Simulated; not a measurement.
# (MgO)2(TiC)2 [001] superlattice, started as rocksalt type: phonon inputs changed, part 2 of 2

Which inputs matter for the phonons of (MgO)2(TiC)2 [001] superlattice, started as rocksalt type, and which break the run?

DFT LDA, scalar-relativistic, plane waves, PAW.

So far. Step 2 (Linear response at the zone centre): Before it was imposed, the acoustic sum rule was missed by 5.9e-5 eV/Å². Small misses are needed for a sound result but don't prove that mesh and cutoff are converged. The lowest optical mode is real, 184 cm⁻¹.

The structure was built from a prototype and need not be the compound's stable phase.

## Step 4: Test: a typed displacement of 0.01 Å

The change under test: a typed displacement of 0.01 Å. A short step drowns in force noise and a long one picks up anharmonic terms. Against the base run the input also has finite displacements, to which this key belongs, in place of linear response, in the unit cell.

The input, input.yaml:

```yaml
crystal:
  lattice:
    - [2.1013034141, 2.1013034141, 0.0]
    - [-2.1013034141, 2.1013034141, 0.0]
    - [0.0, 0.0, 8.6243419626]
  atoms:
    - { symbol: C, position: [0.5, 0.5, 0.502485237] }
    - { symbol: C, position: [0.0, 0.0, 0.747514763] }
    - { symbol: Mg, position: [0.0, 0.0, 0.0046978852] }
    - { symbol: Mg, position: [0.5, 0.5, 0.2453021148] }
    - { symbol: O, position: [0.5, 0.5, 0.0051738577] }
    - { symbol: O, position: [0.0, 0.0, 0.2448261423] }
    - { symbol: Ti, position: [0.0, 0.0, 0.5012306057] }
    - { symbol: Ti, position: [0.5, 0.5, 0.7487693943] }
kpoints:
  mp_grid: { grid: [12, 12, 4] }
hamiltonian:
  xc: lda
scf:
  occupations: { method: methfessel_paxton, width: 0.2 }
output:
  eigenvalues: true
phonons:
  method: fd
  supercell: [1, 1, 1]
  amplitude: 0.01
```

Launch:

```console
$ dft run input.yaml --threads 8 --pin off --max-ram 14336MiB --backend cpu --events-out ev --progress --plain --runs-dir out
```

Numbers of over 12 decimals in the logs are rounded to 6 here.

The log of the run:

```text
[...]
Crystal: 8 atoms, lattice volume = 76.161 Å³
Basis set: ecut = 420 eV, 1449 PW (Γ)
Bands: 40, of which v1, the nominal top of the filled ones, is band 32 counted from 1 (31 counted from 0)
Symmetry: 16 space group operations
k-points: 84 of 576
[...]
SCF iter   1: F=—  HF=-10309.368765 eV  |F-HF|=—  |Δ(HF+E_count)|=         —  Δρ=1.44e-2  dr2=1.41e-1  ethr=1.77e-3  ⟨swp⟩=5.5  Hψ=12653  notcnv=0
[...]
SCF iter  10: F=-10309.325399 eV  HF=-10309.325399 eV  |F-HF|=4.29e-10  |Δ(HF+E_count)|=   2.68e-9  S|Δr|=    0.00e0  Δρ=8.49e-7  dr2=7.00e-10  ethr=1.56e-12  ⟨swp⟩=7.5  Hψ=15415  notcnv=0
SCF 1 converged in 10 iterations: F = -10309.325399 eV  dr2 = 7.00e-10
[...]
Symmetry: 2 space group operations
k-points: 164 of 576 (time reversal used)
[...]
iter 1 solved again at ethr=6.39e-7 eV; its pass at ethr=3.10e-3 eV (dr2=4.09e-4 eV) is discarded
[...]
SCF iter  11: F=-10309.324958 eV  HF=-10309.324958 eV  |F-HF|=4.91e-11  |Δ(HF+E_count)|=  1.04e-10  S|Δr|=    0.00e0  Δρ=1.54e-7  dr2=5.56e-11  ethr=1.00e-12  ⟨swp⟩=4.4  Hψ=21444  notcnv=0
SCF 2 converged in 11 iterations: F = -10309.324958 eV  dr2 = 5.56e-11
[...]
SCF iter   6: F=-10309.324955 eV  HF=-10309.324955 eV  |F-HF|=5.46e-11  |Δ(HF+E_count)|=  1.27e-11  S|Δr|=    0.00e0  Δρ=1.09e-7  dr2=5.68e-11  ethr=1.00e-12  ⟨swp⟩=4.0  Hψ=19707  notcnv=0
SCF 3 converged in 6 iterations: F = -10309.324955 eV  dr2 = 5.68e-11
[...]
SCF iter  11: F=-10309.324932 eV  HF=-10309.324932 eV  |F-HF|=5.46e-11  |Δ(HF+E_count)|=  1.02e-10  S|Δr|=    0.00e0  Δρ=1.66e-7  dr2=6.11e-11  ethr=1.00e-12  ⟨swp⟩=3.0  Hψ=23233  notcnv=0
SCF 4 converged in 11 iterations: F = -10309.324932 eV  dr2 = 6.11e-11
[...]
SCF iter   5: F=-10309.324934 eV  HF=-10309.324934 eV  |F-HF|=3.27e-11  |Δ(HF+E_count)|=  5.46e-11  S|Δr|=    0.00e0  Δρ=1.46e-7  dr2=3.45e-11  ethr=1.00e-12  ⟨swp⟩=4.0  Hψ=22515  notcnv=0
SCF 5 converged in 5 iterations: F = -10309.324934 eV  dr2 = 3.45e-11
[...]
SCF iter  11: F=-10309.324725 eV  HF=-10309.324725 eV  |F-HF|=2.91e-11  |Δ(HF+E_count)|=  1.46e-11  S|Δr|=    0.00e0  Δρ=8.42e-8  dr2=3.06e-11  ethr=1.00e-12  ⟨swp⟩=4.0  Hψ=19666  notcnv=0
SCF 6 converged in 11 iterations: F = -10309.324725 eV  dr2 = 3.06e-11
[...]
SCF iter   7: F=-10309.324721 eV  HF=-10309.324721 eV  |F-HF|=2.18e-11  |Δ(HF+E_count)|=  5.64e-11  S|Δr|=    0.00e0  Δρ=9.17e-8  dr2=2.39e-11  ethr=1.00e-12  ⟨swp⟩=4.1  Hψ=21367  notcnv=0
SCF 7 converged in 7 iterations: F = -10309.324721 eV  dr2 = 2.39e-11
[...]
SCF iter  11: F=-10309.324752 eV  HF=-10309.324752 eV  |F-HF|=4.37e-11  |Δ(HF+E_count)|=  1.86e-10  S|Δr|=    0.00e0  Δρ=1.92e-7  dr2=4.92e-11  ethr=1.00e-12  ⟨swp⟩=3.0  Hψ=24738  notcnv=0
SCF 8 converged in 11 iterations: F = -10309.324752 eV  dr2 = 4.92e-11
[...]
SCF iter   6: F=-10309.324751 eV  HF=-10309.324751 eV  |F-HF|=8.19e-11  |Δ(HF+E_count)|=  9.09e-11  S|Δr|=    0.00e0  Δρ=2.07e-7  dr2=9.24e-11  ethr=1.00e-12  ⟨swp⟩=4.4  Hψ=21656  notcnv=0
SCF 9 converged in 6 iterations: F = -10309.324751 eV  dr2 = 9.24e-11
SCF converged after 10 iterations
[...]
Free energy (F): -10309.325399 eV
[...]
Internal energy: -10309.325992 eV  (E = F + TS)
E sigma→0 (E₀):  -10309.325547 eV
Entropy (-TS):   0.000593 eV (0.074 meV/atom)
Fermi energy:    12.899233 eV
[...]
--- Forces (eV/Å), atoms counted from 1 ---
  atom   1  C     -0.00000000     0.00000000     0.00021858
  atom   2  C      0.00000000     0.00000000    -0.00021858
  atom   3  Mg     0.00000000    -0.00000000     0.00027226
  atom   4  Mg    -0.00000000    -0.00000000    -0.00027226
  atom   5  O     -0.00000000    -0.00000000     0.00014253
  atom   6  O      0.00000000    -0.00000000    -0.00014253
  atom   7  Ti    -0.00000000     0.00000000     0.00010655
  atom   8  Ti     0.00000000     0.00000000    -0.00010655
  max |Σ_I F_I| component: 1.08e-19 eV/Å
--- Band table (eV; the first three rows and the last of 84) ---
  k-point 0: bands = [... 28 lower, 12.2813, 12.6230, 12.8620, 12.8620, 13.9684, 13.9684, 14.8055, 14.9475, ... 4 higher]
  k-point 1: bands = [... 28 lower, 11.7908, 12.6210, 12.8627, 12.8627, 13.9478, 13.9478, 14.9475, 14.9962, ... 4 higher]
  k-point 2: bands = [... 28 lower, 11.4377, 12.6190, 12.8635, 12.8635, 13.9282, 13.9282, 14.9475, 15.0244, ... 4 higher]
  k-point 83: bands = [... 28 lower, 11.4462, 11.4462, 11.5175, 11.5175, 12.9634, 12.9634, 15.5150, 15.5150, ... 4 higher]
--- Phonons: 8 displaced members + reference (amplitude 0.01 Å, Σ member SCF iterations 68) ---
  symmetry images taken by strict's conditions (phonons.symmetry_images: auto; settled by no image being taken that strict refuses)
  ASR residual: 1.158e-3 → 0.000e0 eV/Å²; symmetrization residual: 2.120e-3 eV/Å²
  largest component of a force at the reference: 2.7e-4 eV/Å
[...]
```

Run time: 37 s. Hardware: 8 threads of Arm Neoverse V2, shared host; peak memory 0.78 GiB.

Numbers from this step:

```yaml
sum_rule_residual_before_enforcement: 0.001158 eV/Å²
```

Patterns of degenerate modes are one choice out of their space. Modes at Γ, with each element's share of the kinetic energy:

| mode | frequency (cm⁻¹) | symmetry | C % | Mg % | O % | Ti % |
| --- | --- | --- | --- | --- | --- | --- |
| 1 | 0.0 | acoustic | 12 | 24 | 16 | 48 |
| 2 | 0.0 | acoustic | 12 | 24 | 16 | 48 |
| 3 | 0.0 | acoustic | 12 | 24 | 16 | 48 |
| 4 | 184.2 | Eu | 4 | 44 | 16 | 36 |
| 5 | 184.2 | Eu | 4 | 44 | 16 | 36 |
| 6 | 218.6 | Eg | 5 | 33 | 12 | 49 |
| 7 | 218.6 | Eg | 5 | 33 | 12 | 49 |
| 8 | 234.2 | A2u | 0 | 13 | 46 | 41 |
| 9 | 271.8 | Eg | 2 | 48 | 7 | 43 |
| 10 | 271.8 | Eg | 2 | 48 | 7 | 43 |
| 11 | 325.8 | A1g | 5 | 8 | 5 | 82 |
| 12 | 391.9 | A1g | 2 | 78 | 7 | 14 |
| 13 | 392.6 | Eu | 1 | 32 | 66 | 1 |
| 14 | 392.6 | Eu | 1 | 32 | 66 | 1 |
| 15 | 408.9 | A2u | 9 | 62 | 28 | 1 |
| 16 | 422.3 | Eg | 1 | 19 | 79 | 1 |
| 17 | 422.3 | Eg | 1 | 19 | 79 | 1 |
| 18 | 528.2 | Eu | 83 | 0 | 2 | 15 |
| 19 | 528.2 | Eu | 83 | 0 | 2 | 15 |
| 20 | 541.4 | Eg | 92 | 0 | 1 | 7 |
| 21 | 541.4 | Eg | 92 | 0 | 1 | 7 |
| 22 | 559.1 | A1g | 11 | 6 | 82 | 1 |
| 23 | 640.7 | A1g | 82 | 9 | 6 | 4 |
| 24 | 663.2 | A2u | 79 | 1 | 10 | 10 |

With finite displacements and a typed displacement of 0.01 Å in place of linear response, the modes at Γ move by up to 0.2 cm⁻¹.

## Step 5: What came out

| Item | Value |
| --- | --- |
| highest optical mode at the zone centre (no LO-TO term), base | 663 cm⁻¹ |
| lowest optical zone-centre mode, base | 184 cm⁻¹ |
| highest optical mode at the zone centre (no LO-TO term), a typed displacement of 0.01 Å | 663 cm⁻¹ |
| lowest optical zone-centre mode, a typed displacement of 0.01 Å | 184 cm⁻¹ |

Of the tests that ran, the largest move (91.1 cm⁻¹) comes with Fermi-Dirac smearing 1 eV. With Fermi-Dirac smearing 1 eV the modes at Γ move by up to 91.1 cm⁻¹, and the result is not to be trusted. With finite displacements and a typed displacement of 0.01 Å in place of linear response, the modes at Γ move by up to 0.2 cm⁻¹. With no gap, or one that is small against the smearing, the frequencies hang on the k mesh and the smearing, most of all near Kohn anomalies. The starting cell was built on a prototype and not taken from a measurement, so the phase need not exist. These are harmonic frequencies at zero temperature: anharmonic shifts, linewidths and thermal expansion are left out.

[Logs are printed without paths, hosts, clocks, repeated set-up lines and the standing remarks that a program may print on its own settings, such as how far it seeks lower states.]

[Hosts, paths, dates, database ids (printed as entryN), source tags and the programs' standing remarks are cut or masked in the printed files.]
